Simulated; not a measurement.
# Settings and their price: twisted 1T-SnS2/1T-ZrS2 bilayer, 27.80° (78 atoms)

The cell holds 78 atoms: 13 Sn, 52 S and 13 Zr. Its edges and angles: a = 13.178 Å, b = 13.178 Å, c = 25.170 Å, α = 90.0°, β = 90.0°, γ = 120.0°. It derives from SnS2 and ZrS2. 1T-SnS2 (a = 3.65 Å) under 1T-ZrS2 (a = 3.66 Å), bilayer, commensurate cell of 13 unit cells a layer, twist 27.80 deg, both strained to the mean lattice constant; facing planes 3.29 Å apart; 16 Å of vacuum; layers as built, displaced by a Gaussian of 0.01 Å. Regions: layer 1, 39 atoms (13 Sn and 26 S); layer 2, 39 atoms (13 Zr and 26 S). Vacuum lies along c.

Geometry: as in the input.

Reference run: Kohn-Sham DFT, PBE+D3(BJ), PAW (set soft_2), plane waves, cutoff 420 eV, Γ point, fixed occupations.

- r.m.s. force component: 0.1092 eV/Å
- gap (highest filled to lowest empty level): 1.622 eV
- SCF cycles: 9
- time: 16 s on 8 threads of Intel Xeon Platinum 8559C (Emerald Rapids), shared host

Q: Estimate how much each variant changes the results, and its time and memory.
- support functions high
- support functions medium
- functional RPBE+D3(BJ)
- k-mesh 2×2×1
- charge +1 (smearing 0.025 eV, spin polarised)
- rPW86 exchange with PBE correlation+rVV10
- cutoff 200 eV
- cutoff 500 eV
- basis.ecutwfc = "51.4 Ry" and basis.xc_grid = 2

Each row is set against the plane-wave reference (Kohn-Sham DFT, PBE+D3(BJ), PAW (set soft_2), plane waves; r.m.s. force component 0.109 eV/Å). Energies are set beside the reference only for runs with its functional, potentials and electron count. Times are for 8 threads of Intel Xeon Platinum 8559C (Emerald Rapids), shared host. The reference's time includes grids, which some other runs skip.

```tsv
run	Δ force, r.m.s. (meV/Å)	share of r.m.s. force (%)	Δ energy (meV/atom)	Δ gap (eV)	cycles	time	host memory (GiB)
reference	-	-	-	-	9	16 s	4.7
support functions high	0.685	0.627	-0.722	2.0e-4	23	3.7 min	9.7
support functions medium	0.578	0.529	-0.779	2.0e-4	17	86 s	5.7
functional RPBE+D3(BJ)	252	230	-	0.0512	10	16 s	4.7
k-mesh 2×2×1	19.7	18.1	-2.99	-0.496	9	89 s	10
charge +1 (smearing 0.025 eV, spin polarised)	26.9	24.6	-	-	25	41 s	7.8
rPW86 exchange with PBE correlation+rVV10	149	136	-	0.0046	12	34 s	5.9
cutoff 200 eV	35.0	32.0	1305	-0.0281	12	6.5 s	1.9
cutoff 500 eV	0.587	0.538	-0.618	2.0e-4	9	19 s	5.9
basis.ecutwfc = "51.4 Ry" and basis.xc_grid = 2	0.715	0.654	-0.758	1.0e-4	9	37 s	9.3
```

Among the changes of functional, dispersion, potentials or spin set against this reference, functional RPBE+D3(BJ) moves the forces most, by 252 meV/Å r.m.s. (230 %). Among numerical settings the force difference runs from 0.58 meV/Å (support functions medium) to 35 meV/Å (cutoff 200 eV). The tighter setting k-mesh 2×2×1 moves forces by 18 %, so the reference isn't converged in that respect. At 78 atoms the fastest of the runs at a preset level, support functions medium, takes roughly 5.3 times the time of plane waves (whose run also made extra analyses, so the like-for-like ratio is larger), in 17 SCF cycles against 9. Differences between support functions and plane waves include what basis error the plane-wave run still has. 

[Logs are printed without paths, hosts, clocks, repeated set-up lines and the standing remarks that a program may print on its own settings, such as how far it seeks lower states.]

[Hosts, paths, dates, database ids (printed as entryN), source tags and the programs' standing remarks are cut or masked in the printed files.]
